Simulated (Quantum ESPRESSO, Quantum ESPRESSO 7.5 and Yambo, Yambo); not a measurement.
# Beyond one shot: SnS2 (1T monolayer)

Wanted: G0W0 and self-consistent gaps of SnS2 (1T monolayer).

Program: Quantum ESPRESSO 7.5 and Yambo 5.3.0. Level of theory: PBE and many-body steps on it, plane waves. Results are calculated unless marked as measured.

**1. Starting point**

The cell holds 3 atoms: 1 Sn and 2 S. Its edges and angles: a = 3.705 Å, b = 3.705 Å, c = 15.000 Å, α = 90.0°, β = 90.0°, γ = 120.0°. It derives from  ([{'formula': 'SnS2', 'spacegroup': 164, 'source': 'prototype of the bulk crystal'}]). Vacuum lies along c.

The structure was relaxed with PBE. The runs that relaxed it are not among those shown.

**2. Empty states on the mesh, 6×6×1 mesh, 83 bands**

This step: Quantum ESPRESSO 7.5; DFT, PBE, plane waves, norm-conserving pseudopotentials.

The sums over transitions need many empty states on a uniform mesh; this step solves for them.

pw.in reads:

```
&control
  calculation = 'nscf'
  prefix = 'x'
  outdir = 'o'
  pseudo_dir = 'pseudo'
/
&system
  ibrav = 0
  nat = 3
  ntyp = 2
  ecutwfc = 84.0
  nbnd = 83
  force_symmorphic = .true.
/
&electrons
  conv_thr = 1e-9
  electron_maxstep = 80
  diago_full_acc = .true.
  diago_thr_init = 5e-6
/
ATOMIC_SPECIES
  Sn 118.71 Sn.upf
  S 32.06 S.upf
CELL_PARAMETERS angstrom
  3.7049653027 -0.0000000002 0.0000000000
  -1.8524826512 3.2085940724 0.0000000000
  0.0000000000 0.0000000000 15.0000000000
ATOMIC_POSITIONS crystal
  Sn 0.0000000000 0.0000000000 0.5000000000
  S 0.3333333333 0.6666666667 0.5986856542
  S 0.6666666667 0.3333333333 0.4013143458
K_POINTS automatic
  6 6 1 0 0 0
```

Command:

```
$ OMP_NUM_THREADS=1 mpirun -n 8 pw.x -nk 4 -in pw.in > pw.out
```

What it wrote:

```text
Program PWSCF v.7.5 starts

     This program is part of the open-source Quantum ESPRESSO suite
     for quantum simulation of materials; please cite
         "P. Giannozzi et al., J. Phys.:Condens. Matter 21 395502 (2009);
         "P. Giannozzi et al., J. Phys.:Condens. Matter 29 465901 (2017);
         "P. Giannozzi et al., J. Chem. Phys. 152 154105 (2020);
     in publications or presentations arising from this work. More details at

     Atomic positions and unit cell read from directory:
     o/x.save/

     Message from routine setup:
[...]
27.6513  27.9864  28.1063

          k = 0.0000 0.3849 0.0000 ( 15634 PWs)   bands (ev):

[...]
24.9522  25.3513  25.4340  25.7112  25.8093  25.9825  25.9913  26.5699
    26.9084  27.2308  27.4693  27.5181  27.7539  28.0785  28.4088  28.5305
    28.5430  29.0192  29.4859

          k =-0.0000-0.5774 0.0000 ( 15632 PWs)   bands (ev):

     [... further k-points ...]

     highest occupied, lowest unoccupied level (ev):    -1.4729    0.0902

     XML data file, pseudopotentials, collected wavefunctions

=------------------------------------------------------------------------------=
   JOB DONE.
=------------------------------------------------------------------------------=
```

Run time: 14 s. Hardware: 8 MPI ranks of Arm Neoverse V2, shared host; peak memory 0.93 GiB.

This step gave:

```yaml
gap: 1.563 eV
k_of_the_valence_top: 0, 0.1667, 0
k_of_the_conduction_bottom: 0, -0.5, 0
least_direct_gap: 1.797 eV
k_points_computed: 7
lowest_point_of_the_top_converged_band_above_the_valence_top: 29.58 eV
```

On this mesh the gap is 1.563 eV.

The density comes from a self-consistent run that is not shown.

**3. Conversion and set-up**

This step: Yambo 5.3.0; conversion and set-up on PBE, plane waves, norm-conserving pseudopotentials.

The states are converted to the many-body program's format and the q mesh is built.

Command:

```
$ (cd o/x.save; p2y > p2y.log; mv SAVE ../..); yambo > setup.log
```

What it wrote:

```text
 Yambo, version 5.3.0

 [02] CORE Variables Setup
 =========================

  [02.01] Unit cells
  ==================

  Cell kind             :  HCP
  Atoms in the cell     :  Sn  S
  number of Sn atoms    :  1
  number of S  atoms    :  2

  List of atomic masses
  Mass of Sn    :  118.7100
  Mass of S     :  32.06000

  List of atomic coordinates    : [cc]
  Sn1       :   0.00000   0.00000  14.17295  order 1
  S1       : -0.16110E-09   4.0422       16.970      order 2
  S2       :   3.50068   2.02112  11.37561  order 3

[...]
BZ  Q-points                                      :   36

 K/Q-points units:
 rlu = crystal or reduced units; cc = cartesian coordinates; iku = interal k-units

 Q [1]          [rlu]:  0.000000  0.000000  0.000000
 Q [2]          [rlu]: -0.25544E-17  0.16667       0.0000
 Q [3]          [rlu]: -0.51087E-17  0.33333       0.0000
 Q [4]          [rlu]:  0.76631E-17 -0.50000       0.0000
 Q [5]          [rlu]:  0.166667  0.166667  0.000000
 Q [6]          [rlu]:  0.166667  0.333333  0.000000
 Q [7]          [rlu]:  0.333333  0.333333  0.000000

  [03.01] X indexes
  =================

   [03.01.01] Sigma indexes
   ========================

 [06] Game Over & Game summary
```

**4. G0W0**

Now the one-shot GW correction: screening in the RPA, then the self-energy of the levels asked for.

This step: G0W0 on PBE, plane waves, norm-conserving pseudopotentials.

gw1.in reads:

```
HF_and_locXC
gw0
dyson
ppa
em1d
rim_cut
rim_w
RandQpts= 3000000
RandGvec= 100 RL
CUTGeo= "slab z"
RandGvecW= 9 RL
EXXRLvcs= 84 Ry
VXCRLvcs= 336 Ry
Chimod= "HARTREE"
% BndsRnXp
 1 | 83 |
%
NGsBlkXp= 7 Ry
% LongDrXp
 1 | 1 | 0 |
%
% GbndRnge
 1 | 83 |
%
DysSolver= "n"
ExtendOut
PPAPntXp= 27.21138 eV
% QPkrange
 2 | 2 | 16 | 19 |
 4 | 4 | 16 | 19 |
 1 | 1 | 16 | 19 |
%
```

Command:

```
$ OMP_NUM_THREADS=2 mpirun -n 4 yambo -F gw1.in -J gw1 -C gw1 > gw1.log
```

What it wrote:

```text
 Yambo, version 5.3.0

 [02] CORE Variables Setup
 =========================

  [... cell, symmetries and grids as in the set-up ...]

  [02.05] Energies & Occupations
  ==============================

  [X] === General ===
  [X] Electronic Temperature                        :  0.000000  0.000000 [eV K]
  [X] Bosonic    Temperature                        :  0.000000  0.000000 [eV K]
  [X] Finite Temperature mode                       : no
  [X] El. density                                   :  0.19067E+24 [cm-3]
  [X] Fermi Level                                   : -1.472907 [eV]

  [X] === Gaps and Widths ===
  [X] Conduction Band Min                           :  1.563148 [eV]
  [X] Valence Band Max                              :  0.000000 [eV]
  [X] Filled Bands                                  :  17
  [X] Empty Bands                                   :   18   83
  [X] Direct Gap                                    :  1.797267 [eV]
  [X] Direct Gap localized at k                     :   4
  [X] Indirect Gap                                  :  1.563148 [eV]
  [X] Indirect Gap between kpts                     :   2   4
  [X] Last valence band width                       :  0.560806 [eV]
  [X] 1st conduction band width                     :  1.274001 [eV]

 [03] Transferred momenta grid and indexing
 ==========================================

 IBZ Q-points                                      :   7
 BZ  Q-points                                      :   36

 K/Q-points units:
 rlu = crystal or reduced units; cc = cartesian coordinates; iku = interal k-units

 Q [1]          [rlu]:  0.000000  0.000000  0.000000
 Q [2]          [rlu]: -0.25544E-17  0.16667       0.0000
 Q [3]          [rlu]: -0.51087E-17  0.33333       0.0000
 Q [4]          [rlu]:  0.76631E-17 -0.50000       0.0000
 Q [5]          [rlu]:  0.166667  0.166667  0.000000
 Q [6]          [rlu]:  0.166667  0.333333  0.000000
 Q [7]          [rlu]:  0.333333  0.333333  0.000000

 [04] Coloumb potential Random Integration (RIM)
 ===============================================

 Performing RIM of v_slab

  [04.01] RIM initialization
  ==========================

  * Diagonal components only detected *

  8 x (sBL volume)        :  0.045808 [a.u.]
  sBZ random points       :  3000000
  Points outside the sBZ  :  24000829
  RL volume               :  0.206136 [a.u.]
  Integrated volume       :  0.206128 [a.u.]

  [04.02] RIM integrals
  =====================

  Gamma point sphere radius             :  0.040553 [a.u.]
  Points outside the sphere             :  2398884
  [Int_sBZ(q=0) 1/q^2]*(Vol_sBZ)^(-1/3) =:  7.515217
                                 should be <:  7.795600

  Summary of Coulomb integrals for non-metallic bands |Q|[au] RIM/Bare

  Q [1] 0.100000E-4 0.964033 * Q [2] 0.172709 1.009679
  Q [5] 0.299141 1.028084 * Q [3] 0.345418 1.025441
  Q [6] 0.456945 1.018153 * Q [4] 0.518127 1.014935
  Q [7] 0.598282 1.011400
  Non-periodic chartesian directions : none
  Optical renormalization            :  28.34589 [au]
  Polarizability dimension           : length

 [05] Coloumb potential CutOffslab
 =================================

 Cut directionsZ
 Slab Cutoff:Z
 Symmetry test passed : yes

 [06] Dipoles
 ============

  [06.01] Setup: observables and procedures
  =========================================

  [WARNING] [x,Vnl] slows the Dipoles computation. To neglect it rename the ns.kb_pp file

 [07] Dynamic Dielectric Matrix (PPA)
 ====================================

 [WR./gw1//ndb.pp]---------------------------------------------------------------
  Brillouin Zone Q/K grids (IBZ/BZ)                :    7   36    7   36
  RL vectors                                       :  18639 [WF]
  Coulomb cutoff potential                         : slab z
  Electronic Temperature                           :  0.000000 [K]
  Bosonic    Temperature                           :  0.000000 [K]
  PPA    diel. fun.  energies                      : Perdew, Burke & Ernzerhof(X)+Perdew, Burke & Ernzerhof(C)
[...]
Field direction                                  :  0.707107E-5  0.707107E-5   0.00000
  BZ energy Double Grid                            : no
  BZ energy DbGd points                            : 0
  BZ Q point size factor                           : -1.000000
  X Optical Averaged directions                    : none

 [08] Local Exchange-Correlation + Non-Local Fock
 ================================================

 [VXC] Plane waves :  125187
 [EXS] Plane waves :  15665

 QP @ state[ 1 ] K range:  1  2
 QP @ state[ 1 ] b range:  16  19
 QP @ state[ 2 ] K range:   4   4
 QP @ state[ 2 ] b range:  16  19

 [xc] Functional : Perdew, Burke & Ernzerhof(X)+Perdew, Burke & Ernzerhof(C)
 [xc] LIBXC used to calculate xc functional
  PP Number of Atomic Species                      :  2
  NLCC RL compoments                               :  125187
  PP Number of Atomic Species                      :  2
  NLCC RL compoments                               :  125187

 [xc] E_xc :  -22.34428 [Ha]
      E_xc :  -44.68855 [Ry]

  Local XC kind (lXC) : Perdew, Burke & Ernzerhof(X)+Perdew, Burke & Ernzerhof(C)
  Non-Local XC kind (nlXC) : Hartree-Fock

  Corrections @ K [1] :  [eV]
 <16|nlXC|16> = -16.03658 -0.10871E-17 <16|lXC|16> = -13.56240  0.75527E-15
 <17|nlXC|17> = -16.03658 -0.94937E-17 <17|lXC|17> = -13.56240  0.18882E-15
 <18|nlXC|18> = -9.232389 -0.23741E-17 <18|lXC|18> = -12.72253  0.37763E-15
 <19|nlXC|19> = -6.687044  0.16118E-17 <19|lXC|19> = -10.93136  0.37763E-15

  Corrections @ K [2] :  [eV]
 <16|nlXC|16> = -15.66430  0.40290E-17 <16|lXC|16> = -12.40257  0.22992E-29
 <17|nlXC|17> = -15.99624 -0.45740E-17 <17|lXC|17> = -13.50486 -0.47204E-16
[...]
Corrections @ K [4] :  [eV]
[...]
<17|nlXC|17> = -15.98393 -0.10973E-16 <17|lXC|17> = -13.33579  0.25667E-15
 <18|nlXC|18> = -9.005317  0.22963E-18 <18|lXC|18> = -12.41370  0.11956E-28
 <19|nlXC|19> = -6.372516 -0.19049E-17 <19|lXC|19> = -10.74007 -0.59005E-16

 [09] Dyson equation: Newton solver
 ==================================

  [09.01] RIM-W interpolation
  ===========================

  [WARNING] RIM-W works only for 2D semiconductors with slab cutoff
  Found compatible q grid: 2D
  q_min[ 1 ]:  0.16667      0.18334E-11   0.0000     [rlu]
   0.166667  0.083333  0.000000 [iku]
  q_min[ 2 ]:  0.25544E-17  0.16667       0.0000     [rlu]
   0.10389E-10  0.16667       0.0000     [iku]
  G-vectors :   9
  G-vectors loaded:   63
  Number of interpolated frequencies:  2

  Evaluating coefficients q = 0
  Evaluating coefficients q = 0

  [09.02] RIM-W integrals
  =======================

  8 x (sBL volume)        :  0.045808 [a.u.]
  sBZ random points       :  3000000
  Points outside the sBZ  :  24000829
  RL volume               :  0.206136 [a.u.]
  Integrated volume       :  0.206128 [a.u.]

  [09.03] RIM integrals
  =====================

  Comparison between head Wc = W - v averages: < Wc > [au] RIM-W/RIM

   < -Wc [Q = 1] > 0.286734E-1 0.268948E-4 * < -Wc [Q = 2] > 0.005031 0.004855
   < -Wc [Q = 3] > 0.956029E-3 0.938365E-3 * < -Wc [Q = 4] > 0.330003E-3 0.326343E-3
   < -Wc [Q = 5] > 0.001384 0.001356 * < -Wc [Q = 6] > 0.468587E-3 0.463864E-3
   < -Wc [Q = 7] > 0.228113E-3 0.226963E-3

  Comparison between head Wc = W - v averages: < Wc > [au] RIM-W/RIM

   < -Wc [G = 1,G`=0] > 0.286734E-1 0.268948E-4 * < -Wc [G = 2,G`=0] >-0.001882 0.000000
   < -Wc [G = 3,G`=0] >-0.001882 0.000000 * < -Wc [G = 4,G`=0] > 0.764641E-5  0.00000
   < -Wc [G = 5,G`=0] > 0.766454E-5  0.00000 * < -Wc [G = 6,G`=0] > 0.135890E-3  0.00000
   < -Wc [G = 7,G`=0] > 0.135869E-3  0.00000 * < -Wc [G = 8,G`=0] >-0.294439E-4  0.00000
   < -Wc [G = 9,G`=0] >-0.294422E-4  0.00000

 [10] G0W0 (W PPA)
 =================

 [  GW  ] Bands range     :    1   83
 [GW/PPA] G damping       :  0.100000 [eV]

 QP @ state[ 1 ] K range:  1  2
 QP @ state[ 1 ] b range:  16  19
 QP @ state[ 2 ] K range:   4   4
 QP @ state[ 2 ] b range:  16  19

  Sc/G bands                                       :    1   83
  Sc/G damping                                     :  0.100000 ev
  Sc bands terminator                              : no
  Sx RL components                                 :  15665

  QP @ state[ 1 ] K range                          :  1  2
  QP @ state[ 1 ] b range                          :  16  19
  QP @ state[ 2 ] K range                          :   4   4
  QP @ state[ 2 ] b range                          :  16  19
  GF energies kind                                 : Perdew, Burke & Ernzerhof(X)+Perdew, Burke & Ernzerhof(C)
  GF WF`s kind                                     : Perdew, Burke & Ernzerhof(X)+Perdew, Burke & Ernzerhof(C)
  Xs energies kind                                 : Perdew, Burke & Ernzerhof(X)+Perdew, Burke & Ernzerhof(C)
  Xs WF`s kind                                     : Perdew, Burke & Ernzerhof(X)+Perdew, Burke & Ernzerhof(C)

 [14] Game Over & Game summary
```

Hardware: 4 MPI ranks.

Numbers from this step:

* G0W0 gap on the points computed: 3.135 eV
* starting gap on the mesh: 1.563 eV
* k of the valence top: 0, 0.1667, 0
* k of the conduction bottom: 0, -0.5, 0
* least direct G0W0 gap on the computed points: 3.421 eV
* Z at the valence top: 0.7575
* Z at the conduction bottom: 0.7834

The gap on the mesh goes from 1.56 eV to 3.14 eV, a correction of +1.57 eV.

**5. evGW0, cycle 1**

This step: evGW0 on PBE, plane waves, norm-conserving pseudopotentials.

gw3.in, as its differences from gw1.in of step 4:

```diff
@@ -28,5 +28,4 @@
 % QPkrange
- 2 | 2 | 16 | 19 |
- 4 | 4 | 16 | 19 |
- 1 | 1 | 16 | 19 |
+ 1 | 7 | 10 | 22 |
 %
+GfnQPdb= "E < ./gw2/ndb.QP"
```

Command:

```
$ OMP_NUM_THREADS=2 mpirun -n 4 yambo -F gw3.in -J gw3,gw1_W -C gw3 > gw3.log
```

What it wrote:

```text
 Yambo, version 5.3.0

 [02] CORE Variables Setup
 =========================

  [... cell, symmetries and grids as in the set-up ...]

  [02.05] Energies & Occupations
  ==============================

  [X] === General ===
  [X] Electronic Temperature                        :  0.000000  0.000000 [eV K]
  [X] Bosonic    Temperature                        :  0.000000  0.000000 [eV K]
  [X] Finite Temperature mode                       : no
  [X] El. density                                   :  0.19067E+24 [cm-3]
  [X] Fermi Level                                   : -1.472907 [eV]

  [X] === Gaps and Widths ===
  [X] Conduction Band Min                           :  1.563148 [eV]
  [X] Valence Band Max                              :  0.000000 [eV]
  [X] Filled Bands                                  :  17
  [X] Empty Bands                                   :   18   83
  [X] Direct Gap                                    :  1.797267 [eV]
  [X] Direct Gap localized at k                     :   4
  [X] Indirect Gap                                  :  1.563148 [eV]
  [X] Indirect Gap between kpts                     :   2   4
  [X] Last valence band width                       :  0.560806 [eV]
  [X] 1st conduction band width                     :  1.274001 [eV]

 [03] Transferred momenta grid and indexing
 ==========================================

 IBZ Q-points                                      :   7
 BZ  Q-points                                      :   36

 K/Q-points units:
 rlu = crystal or reduced units; cc = cartesian coordinates; iku = interal k-units

 Q [1]          [rlu]:  0.000000  0.000000  0.000000
 Q [2]          [rlu]: -0.25544E-17  0.16667       0.0000
 Q [3]          [rlu]: -0.51087E-17  0.33333       0.0000
[...]
[G+QP] Indirect Gap                               :  3.135292 [eV]
  [G+QP] Indirect Gap between kpts                  :   2   4
  [G+QP] Last valence band width                    :  0.724555 [eV]
  [G+QP] 1st conduction band width                  :  1.416978 [eV]

  [coarse-grid] Minimum Bare Gap        [ev]:  1.563148
  [coarse-grid] Minimum Gap Correction  [ev]:  1.572144

  Eqp @ K [1]
  -119.7753  -78.7285  -78.7285  -78.7260  -19.5261  -19.5261  -19.4955  -19.4739
  -19.47392 -12.62523 -10.96148  -4.87305  -0.98233  -0.48293  -0.48375  -0.09186
  -0.090810  3.883964  5.291990  7.189237  7.189877  6.905241  8.195632  9.601213
[...]
Eqp @ K [2]
[...]
Eqp @ K [3]
[...]
Eqp @ K [4]
[...]
Eqp @ K [5]
[...]
Eqp @ K [6]
[...]
Eqp @ K [7]
[...]
10.91684  12.42330  12.42330  12.54850  12.54850  12.79563  13.93227  13.93227
   14.12520  14.35604  14.35604  14.54650  16.66856  16.66856  17.10497  17.10497

 [08] Dipoles
 ============

  [08.01] Setup: observables and procedures
  =========================================

 [09] Dynamic Dielectric Matrix (PPA)
 ====================================

  Sc/G bands                                       :    1   83
  Sc/G damping                                     :  0.100000 ev
  Sc bands terminator                              : no
  Sx RL components                                 :  15665

  QP @ state[ 1 ] K range                          :   1   7
  QP @ state[ 1 ] b range                          :  10  22
  GF energies kind                                 : Perdew, Burke & Ernzerhof(X)+Perdew, Burke & Ernzerhof(C)+ E < ./gw2/ndb.QP + @E Fit
  GF WF`s kind                                     : Perdew, Burke & Ernzerhof(X)+Perdew, Burke & Ernzerhof(C)
  Xs energies kind                                 : Perdew, Burke & Ernzerhof(X)+Perdew, Burke & Ernzerhof(C)
  Xs WF`s kind                                     : Perdew, Burke & Ernzerhof(X)+Perdew, Burke & Ernzerhof(C)

 [16] Game Over & Game summary
```

This step gave:

```yaml
quasiparticle_gap_on_the_mesh: 3.326 eV
gap_of_the_density_functional_on_the_mesh: 1.563 eV
k_of_the_valence_top: 0, 0.1667, 0
k_of_the_conduction_bottom: 0, -0.5, 0
least_direct_quasiparticle_gap_on_the_computed_points: 3.619 eV
z_at_the_valence_top: 0.7626
z_at_the_conduction_bottom: 0.8096
```

Against G0W0 in Yambo (6×6×1 mesh, 83 bands, screening to 95.2 eV, Godby-Needs plasmon pole), the gap moves by +0.190 eV.

The program's own table gives 3.625 eV, which is too large where the input levels are shifted: this version takes Σc at the unshifted level E₀, yet steps from the shifted one. The value above is the Newton step from E₀, E₀ + Z(Σc + Σx − Vxc), rebuilt from the printed columns.

**6. evGW0, cycle 2**

The corrected levels of the last cycle go back in.

gw4.in, as its differences from gw3.in of step 5:

```diff
@@ -30,2 +30,2 @@
 %
-GfnQPdb= "E < ./gw2/ndb.QP"
+GfnQPdb= "E < ./gw3_fix/ndb.QP"
```

Command:

```
$ OMP_NUM_THREADS=2 mpirun -n 4 yambo -F gw4.in -J gw4,gw1_W -C gw4 > gw4.log
```

What it wrote:

```text
 Yambo, version 5.3.0

 [02] CORE Variables Setup
 =========================

  [... cell, symmetries and grids as in the set-up ...]

  [02.05] Energies & Occupations
  ==============================

  [X] === General ===
  [X] Electronic Temperature                        :  0.000000  0.000000 [eV K]
  [X] Bosonic    Temperature                        :  0.000000  0.000000 [eV K]
  [X] Finite Temperature mode                       : no
  [X] El. density                                   :  0.19067E+24 [cm-3]
[...]
Sx RL components                                 :  15665

  QP @ state[ 1 ] K range                          :   1   7
  QP @ state[ 1 ] b range                          :  10  22
  GF energies kind                                 : Perdew, Burke & Ernzerhof(X)+Perdew, Burke & Ernzerhof(C)+ E < ./gw2/ndb.QP + @E Fit+ E < ./gw3_fix/
  GF WF`s kind                                     : Perdew, Burke & Ernzerhof(X)+Perdew, Burke & Ernzerhof(C)
  Xs energies kind                                 : Perdew, Burke & Ernzerhof(X)+Perdew, Burke & Ernzerhof(C)
  Xs WF`s kind                                     : Perdew, Burke & Ernzerhof(X)+Perdew, Burke & Ernzerhof(C)

 [16] Game Over & Game summary
```

This step gave:

```yaml
quasiparticle_gap_on_the_mesh: 3.348 eV
gap_of_the_density_functional_on_the_mesh: 1.563 eV
k_of_the_valence_top: 0, 0.1667, 0
k_of_the_conduction_bottom: 0, -0.5, 0
least_direct_quasiparticle_gap_on_the_computed_points: 3.642 eV
```

Against the cycle before, the gap moves by +0.022 eV.

The program's own table gives 3.678 eV, which is too large where the input levels are shifted: this version takes Σc at the unshifted level E₀, yet steps from the shifted one. The value above is the Newton step from E₀, E₀ + Z(Σc + Σx − Vxc), rebuilt from the printed columns.

(Part 1 of 2 ends here.)

[Paths, hosts, dates, memory and timing lines, banners, echoed tables and standing remarks are left out of the program output.]

[Logs are printed without paths, hosts, clocks, repeated set-up lines and the standing remarks that a program may print on its own settings, such as how far it seeks lower states.]

[Runs of the session that timed out or met a known fault of the program may be left out.]

[Hosts, paths, dates, database ids (printed as entryN), source tags and the programs' standing remarks are cut or masked in the printed files.]
